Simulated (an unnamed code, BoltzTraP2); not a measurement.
**Strain and the band edges of NaBeF3 (invented, perovskite type)**

What does a small strain do to the gap and valleys of NaBeF3 (invented, perovskite type)? The cell was relaxed beforehand at this level; its volume lies 0.7 % over that of the starting entry.

Method: DFT PBE, scalar-relativistic, plane waves, PAW, in the unnamed code.

### Step 1. Starting point

It takes space group Pm-3m (No. 221, cubic). The conventional cell has a = 3.569 Å, b = 3.569 Å, c = 3.569 Å, α = 90.00°, β = 90.00°, γ = 90.00°. Nearest to Na lie 12 F at 2.52 Å. Be has 6 F at 1.78 Å nearest. Nearest to F lie 2 Be at 1.78 Å and 4 Na at 2.52 Å. Farther neighbours and most contacts between anions are not listed.

Structure file:

```cif
data_structure
_symmetry_space_group_name_H-M 'P 1'
_symmetry_Int_Tables_number 1
_cell_length_a 3.5686
_cell_length_b 3.5686
_cell_length_c 3.5686
_cell_angle_alpha 90.000
_cell_angle_beta 90.000
_cell_angle_gamma 90.000
_cell_volume 45.45
loop_
_atom_site_label
_atom_site_type_symbol
_atom_site_fract_x
_atom_site_fract_y
_atom_site_fract_z
_atom_site_occupancy
Na1 Na 0.00000 0.00000 0.00000 1
Be2 Be 0.50000 0.50000 0.50000 1
F3 F 0.50000 0.50000 0.00000 1
F4 F 0.50000 0.00000 0.50000 1
F5 F 0.00000 0.50000 0.50000 1
```

### Step 2. Tight relaxation

The runs that follow take small differences, which need a base closer to rest than an ordinary relaxation gives.

Input file input.yaml:

```yaml
crystal:
  lattice:
    - [3.5686473558, 0.0, 0.0]
    - [0.0, 3.5686473558, 0.0]
    - [0.0, 0.0, 3.5686473558]
  atoms:
    - { symbol: Na, position: [0.0, 0.0, 0.0] }
    - { symbol: Be, position: [0.5, 0.5, 0.5] }
    - { symbol: F, position: [0.5, 0.5, 0.0] }
    - { symbol: F, position: [0.5, 0.0, 0.5] }
    - { symbol: F, position: [0.0, 0.5, 0.5] }
kpoints:
  mp_grid: { grid: [6, 6, 6] }
hamiltonian:
  xc: pbe
scf:
  occupations: { method: fixed }
output:
  forces: true
  stress: true
  eigenvalues: true
relax:
  adjacent_minimum: "off"
  f_tol: 0.001
  max_steps: 60
  cell: { stress_tol: 0.01 }
```

Run with:

```sh
$ dft run input.yaml --threads 4 --pin off --max-ram 9216MiB --backend cpu --events-out ev --progress --plain --runs-dir out
```

Numbers of over 12 decimals in the logs are rounded to 6 here.

The program printed:

```text
Engine: dft, x86_64-unknown-linux-gnu
Pseudopotentials: kind: paw
Pseudopotential: Na, paw, valence charge 9, recommended cutoff 420 eV (normal), Na.paw
Pseudopotential: Be, paw, valence charge 2, recommended cutoff 420 eV (normal), Be.paw
Pseudopotential: F, paw, valence charge 7, recommended cutoff 420 eV (normal), F.paw
Functional definition: PBE
  parameter kappa = 0.804
[...]
cell:  # Å, volume = 45.4476 Å³
    - [3.5686473558, 0.0, 0.0]
    - [0.0, 3.5686473558, 0.0]
    - [0.0, 0.0, 3.5686473558]
  atoms:
    - { symbol: Na, position: [0.0, 0.0, 0.0] }
    - { symbol: Be, position: [0.5, 0.5, 0.5] }
    - { symbol: F, position: [0.5, 0.5, 0.0] }
    - { symbol: F, position: [0.5, 0.0, 0.5] }
    - { symbol: F, position: [0.0, 0.5, 0.5] }
[key lines of the parts left out:]
SCF converged after 10 iterations
Free energy (F): -4010.285117 eV
Fermi energy:    2.971588 eV
P = ⅓ Tr σ = 0.0078 GPa (0.078 kbar)
```

The job ended after 0.41 s (4 threads of AMD EPYC 9R45 (Zen 5), shared host; peak memory 0.37 GiB; 1.1 s of CPU time).

Little changed from the start: no atom moved by 0.005 Å and no cell edge by 0.1 %.

A gap read on the k-mesh alone can miss the band edges.

This step gave:

```
free energy                         : -4010.2851 eV
pressure                            : 0.007789 GPa
energy per atom                     : -802.0570 eV
volume per atom                     : 9.090 Å³
VBM k                               : -0.5, -0.5, -0.5
CBM k                               : 0, 0, 0
gap on the ground-state mesh        : 7.476 eV
direct gap on the ground-state mesh : 8.127 eV
```

### Step 3. Effective masses

Central differences along 13 directions give the curvature at each extremum. Two step lengths are used, which the caption names.

input.yaml, the sections that differ from step 2:

```yaml
scf:
  occupations: { method: gaussian, width: 0.01 }
  n_extra_bands: 11
output:
  eigenvalues: true
  eigenstates:
    kpoints:
      - [0.0, 0.0, 0.0]
      - [0.004543743, 0.0, 0.0]
      - [0.0, 0.004543743, 0.0]
      - [0.0, 0.0, 0.004543743]
      - [0.003212911, 0.003212911, 0.0]
      - [0.003212911, -0.003212911, 0.0]
      - [0.003212911, 0.0, 0.003212911]
      - [0.003212911, 0.0, -0.003212911]
      [... 98 more points cut here ...]
checkpoint:
  read: start.run
  write: ck
  compress: false
  write_wavefunctions: false
  write_every: 100000
# crystal, kpoints, hamiltonian: as in step 2
# relax: removed
```

The program printed:

```text
Warning: checkpoint.read: basis.xc_grid differs: saved 2, current 1 (points along each axis for each point of the dense box; where the key is left out runs that use forces, runs that use the stress, dielectric runs by a finite field, finite-displacement phonons, runs of phonons.displacement_patterns under a GGA or a meta-GGA, phonons by method: dfpt, dielectric runs by the response, runs on support functions, runs on [...]
[...]
--- Band table (eV; the first three rows and the last of 20) ---
  k-point 0: bands = [... 12 lower, 2.0148, 2.3217, 2.3217, 2.3217, 10.4487, 15.0320, 18.1098, 18.1098, ... 7 higher]
  k-point 1: bands = [... 12 lower, 1.9298, 1.9697, 2.2595, 2.2595, 10.9940, 15.2979, 17.5029, 18.5366, ... 7 higher]
  k-point 2: bands = [... 12 lower, 1.6396, 1.7648, 2.2045, 2.2045, 12.3507, 15.5360, 16.7202, 19.3197, ... 7 higher]
  k-point 19: bands = [... 12 lower, 1.8013, 2.9723, 2.9723, 2.9723, 14.6497, 14.6497, 14.6497, 15.2599, ... 7 higher]
[key lines of the parts left out:]
SCF converged after 3 iterations
Free energy (F): -4010.286195 eV
Fermi energy:    6.710514 eV
```

It took 0.52 s on 4 threads; peak memory 0.37 GiB; 1.6 s of CPU time.

This step gave:

```
free energy                     : -4010.2862 eV
energy per atom                 : -802.0572 eV
gap                             : 7.476 eV
least direct gap at the extrema : 8.127 eV
```

Principal masses from central differences at 0.008 and 0.03 1/Å; none where several bands meet, where no mass tensor could be fitted or where the gap at the point is too small for a parabola. Band extrema:

```tsv
band	point	k1	k2	k3	valleys in the zone	degeneracy	E - E_VBM (eV)	direct gap there (eV)	m1 (m_e)	m2 (m_e)	m3 (m_e)	DOS mass of one valley (m_e)	conductivity mass (m_e)	non-parabolicity (1/eV)
conduction	Γ	0	0	0	1	1	7.476	8.127	0.568	0.568	0.568	0.568	0.568	-
valence	R	-0.5	-0.5	-0.5	1	3	0	11.68	-	-	-	-	-	-
```

The refined gap is 7.476 eV, within a few meV of the value on the ground-state mesh. The valence top is threefold here, which spin–orbit coupling would split.

### Step 4. Strained cell: uniform, +0.5 %

Uniform scaling of the cell gives the volume potentials and the stiffness against it.

The cell differs from the one that the last finished run ended in (a 3.569 → 3.586 Å, b 3.569 → 3.586 Å, c 3.569 → 3.586 Å).

Input file input.yaml:

```yaml
crystal:
  lattice:
    - [3.5864905926, 0.0, 0.0]
    - [0.0, 3.5864905926, 0.0]
    - [0.0, 0.0, 3.5864905926]
  atoms:
    - { symbol: Na, position: [0.0, 0.0, 0.0] }
    - { symbol: Be, position: [0.5, 0.5, 0.5] }
    - { symbol: F, position: [0.5, 0.5, 0.0] }
    - { symbol: F, position: [0.5, 0.0, 0.5] }
    - { symbol: F, position: [0.0, 0.5, 0.5] }
kpoints:
  mp_grid: { grid: [6, 6, 6] }
hamiltonian:
  xc: pbe
scf:
  occupations: { method: gaussian, width: 0.01 }
  n_extra_bands: 9
output:
  forces: true
  stress: true
  eigenvalues: true
  eigenstates: { kpoints: [[0.0, 0.0, 0.0], [0.5, 0.5, 0.5]] }
  write_potential: true
  volumetric_format: npy
```

The program printed:

```text
[...]
Crystal: 5 atoms, lattice volume = 46.133 Å³
Basis set: ecut = 420 eV, 895 PW (Γ), exchange–correlation on 48×48×48 points (8 copies of the dense FFT grid, shifted against one another)
Bands: 25, of which v1, the nominal top of the filled ones, is band 16 counted from 1 (15 counted from 0)
Symmetry: 48 space group operations
[...]
k-points: 20 of 216
[...]
k-point 0: bands = [... 12 lower, 1.8773, 2.1725, 2.1725, 2.1725, 10.1759, 14.7257, 17.8911, 17.8911, ... 5 higher]
  k-point 1: bands = [... 12 lower, 1.7945, 1.8249, 2.1122, 2.1122, 10.7168, 14.9901, 17.2497, 18.3112, ... 5 higher]
  k-point 2: bands = [... 12 lower, 1.5100, 1.6343, 2.0594, 2.0594, 12.0637, 15.2275, 16.4402, 19.0107, ... 5 higher]
  k-point 19: bands = [... 12 lower, 1.6536, 2.8138, 2.8138, 2.8138, 14.3779, 14.3779, 14.3779, 15.0176, ... 5 higher]
[key lines of the parts left out:]
SCF converged after 6 iterations
Free energy (F): -4010.282215 eV
Fermi energy:    6.494844 eV
P = ⅓ Tr σ = -1.4626 GPa (-14.626 kbar)
```

Wall time 0.27 s (4 threads); peak memory 0.36 GiB; 0.67 s of CPU time.

From the run's Fermi level; bands 1 to 16 are filled. Levels at the listed points:

```tsv
k1	k2	k3	band 14 (eV)	band 15 (eV)	band 16 (eV)	band 17 (eV)	band 18 (eV)	band 19 (eV)
0	0	0	-4.322	-4.322	-4.322	3.681	8.231	11.4
0.5	0.5	0.5	-3.681	-3.681	-3.681	7.883	7.883	7.883
```

The pressure is -1.46 GPa.

The run ends at a pressure of -1.46 GPa.

### Step 5. Strained cell: uniform, -0.5 %

The same strain reversed: the difference of the two runs gives the linear term.

The cell differs from the one that the last finished run ended in (a 3.586 → 3.551 Å, b 3.586 → 3.551 Å, c 3.586 → 3.551 Å).

Edit input.yaml of step 4 so:

```diff
@@ -2,5 +2,5 @@
   lattice:
-    - [3.5864905926, 0.0, 0.0]
-    - [0.0, 3.5864905926, 0.0]
-    - [0.0, 0.0, 3.5864905926]
+    - [3.550804119, 0.0, 0.0]
+    - [0.0, 3.550804119, 0.0]
+    - [0.0, 0.0, 3.550804119]
   atoms:
```

The program printed:

```text
[...]
Crystal: 5 atoms, lattice volume = 44.769 Å³
Basis set: ecut = 420 eV, 895 PW (Γ), exchange–correlation on 48×48×48 points (8 copies of the dense FFT grid, shifted against one another)
Bands: 25, of which v1, the nominal top of the filled ones, is band 16 counted from 1 (15 counted from 0)
Symmetry: 48 space group operations
[...]
k-points: 20 of 216
[...]
k-point 0: bands = [... 12 lower, 2.1542, 2.4732, 2.4732, 2.4732, 10.7247, 15.3397, 18.3295, 18.3295, ... 5 higher]
  k-point 1: bands = [... 12 lower, 2.0666, 2.1167, 2.4098, 2.4098, 11.2744, 15.6072, 17.7567, 18.7631, ... 5 higher]
  k-point 2: bands = [... 12 lower, 1.7705, 1.8966, 2.3513, 2.3513, 12.6409, 15.8465, 17.0017, 19.6298, ... 5 higher]
  k-point 19: bands = [... 12 lower, 1.9512, 3.1333, 3.1333, 3.1333, 14.9228, 14.9228, 14.9228, 15.5062, ... 5 higher]
[key lines of the parts left out:]
SCF converged after 7 iterations
Free energy (F): -4010.282193 eV
Fermi energy:    6.928969 eV
P = ⅓ Tr σ = 1.5871 GPa (15.871 kbar)
```

Run time: 0.27 s. Hardware: 4 threads; peak memory 0.36 GiB; 0.68 s of CPU time.

From the run's Fermi level; bands 1 to 16 are filled. Levels at the listed points:

```tsv
k1	k2	k3	band 14 (eV)	band 15 (eV)	band 16 (eV)	band 17 (eV)	band 18 (eV)	band 19 (eV)
0	0	0	-4.456	-4.456	-4.456	3.796	8.411	11.4
0.5	0.5	0.5	-3.796	-3.796	-3.796	7.994	7.994	7.994
```

The pressure is 1.59 GPa.

The run ends at a pressure of 1.59 GPa.

### Step 6. Strained cell: along z, +0.5 %

A stretch along z lowers the symmetry: it can split degenerate edges and shift valleys on the z axis against those on x and y.

The cell differs from the one that the last finished run ended in (a 3.551 → 3.569 Å, b 3.551 → 3.569 Å, c 3.551 → 3.586 Å).

Edit input.yaml of step 5 so:

```diff
@@ -2,5 +2,5 @@
   lattice:
-    - [3.550804119, 0.0, 0.0]
-    - [0.0, 3.550804119, 0.0]
-    - [0.0, 0.0, 3.550804119]
+    - [3.5686473558, 0.0, 0.0]
+    - [0.0, 3.5686473558, 0.0]
+    - [0.0, 0.0, 3.5864905926]
   atoms:
```

The program printed:

```text
[...]
Crystal: 5 atoms, lattice volume = 45.675 Å³
Basis set: ecut = 420 eV, 895 PW (Γ), exchange–correlation on 48×48×48 points (8 copies of the dense FFT grid, shifted against one another)
Bands: 25, of which v1, the nominal top of the filled ones, is band 16 counted from 1 (15 counted from 0)
Symmetry: 16 space group operations
[...]
k-points: 40 of 216
[...]
k-point 0: bands = [... 12 lower, 1.9726, 2.2687, 2.2687, 2.2766, 10.3566, 14.9277, 18.0286, 18.0432, ... 5 higher]
  k-point 1: bands = [... 12 lower, 1.8816, 1.9263, 2.2085, 2.2085, 10.8978, 15.1894, 17.4091, 18.4483, ... 5 higher]
  k-point 2: bands = [... 12 lower, 1.6091, 1.7186, 2.1556, 2.1556, 12.2452, 15.4146, 16.6134, 19.1688, ... 5 higher]
  k-point 39: bands = [... 12 lower, 1.7558, 2.9159, 2.9159, 2.9242, 14.5021, 14.5852, 14.5852, 15.1787, ... 5 higher]
[key lines of the parts left out:]
SCF converged after 7 iterations
Free energy (F): -4010.284765 eV
Fermi energy:    6.640352 eV
P = ⅓ Tr σ = -0.4898 GPa (-4.898 kbar)
```

The job ended after 0.37 s (4 threads; peak memory 0.39 GiB; 1 s of CPU time).

From the run's Fermi level; bands 1 to 16 are filled. Levels at the listed points:

```tsv
k1	k2	k3	band 14 (eV)	band 15 (eV)	band 16 (eV)	band 17 (eV)	band 18 (eV)	band 19 (eV)
0	0	0	-4.372	-4.372	-4.364	3.716	8.287	11.39
0.5	0.5	0.5	-3.724	-3.724	-3.716	7.862	7.945	7.945
```

At this level the gap is 7.43 eV on the k-mesh of the self-consistent run, which can miss the band edges.

### Step 7. Strained cell: along z, -0.5 %

The opposite sign, so that central differences cancel the even orders.

The cell differs from the one that the last finished run ended in (c 3.586 → 3.551 Å).

Edit input.yaml of step 6 so:

```diff
@@ -4,3 +4,3 @@
     - [0.0, 3.5686473558, 0.0]
-    - [0.0, 0.0, 3.5864905926]
+    - [0.0, 0.0, 3.550804119]
   atoms:
```

The program printed:

```text
[...]
Crystal: 5 atoms, lattice volume = 45.220 Å³
Basis set: ecut = 420 eV, 895 PW (Γ), exchange–correlation on 48×48×48 points (8 copies of the dense FFT grid, shifted against one another)
Bands: 25, of which v1, the nominal top of the filled ones, is band 16 counted from 1 (15 counted from 0)
Symmetry: 16 space group operations
[...]
k-points: 40 of 216
[...]
k-point 0: bands = [... 12 lower, 2.0691, 2.3661, 2.3742, 2.3742, 10.5395, 15.1324, 18.1745, 18.1895, ... 5 higher]
  k-point 1: bands = [... 12 lower, 1.9809, 2.0123, 2.3098, 2.3098, 11.0889, 15.4027, 17.5939, 18.6235, ... 5 higher]
  k-point 2: bands = [... 12 lower, 1.6692, 1.8101, 2.2526, 2.2526, 12.4549, 15.6552, 16.8239, 19.4691, ... 5 higher]
  k-point 39: bands = [... 12 lower, 1.8548, 3.0197, 3.0278, 3.0278, 14.7108, 14.7108, 14.7958, 15.3416, ... 5 higher]
[key lines of the parts left out:]
SCF converged after 7 iterations
Free energy (F): -4010.284899 eV
Fermi energy:    6.783656 eV
P = ⅓ Tr σ = 0.5263 GPa (5.263 kbar)
```

Run time: 0.37 s. Hardware: 4 threads; peak memory 0.39 GiB; 1 s of CPU time.

From the run's Fermi level; bands 1 to 16 are filled. Levels at the listed points:

```tsv
k1	k2	k3	band 14 (eV)	band 15 (eV)	band 16 (eV)	band 17 (eV)	band 18 (eV)	band 19 (eV)
0	0	0	-4.418	-4.409	-4.409	3.756	8.349	11.39
0.5	0.5	0.5	-3.764	-3.756	-3.756	7.927	7.927	8.012
```

The run ends at a pressure of 0.53 GPa.

(Part 1 of 2 ends here.)

[Launcher and loader lines and one remark on files are left out of these logs.]

[Logs are printed without paths, hosts, clocks, repeated set-up lines and the standing remarks that a program may print on its own settings, such as how far it seeks lower states.]

[Hosts, paths, dates, database ids (printed as entryN), source tags and the programs' standing remarks are cut or masked in the printed files.]
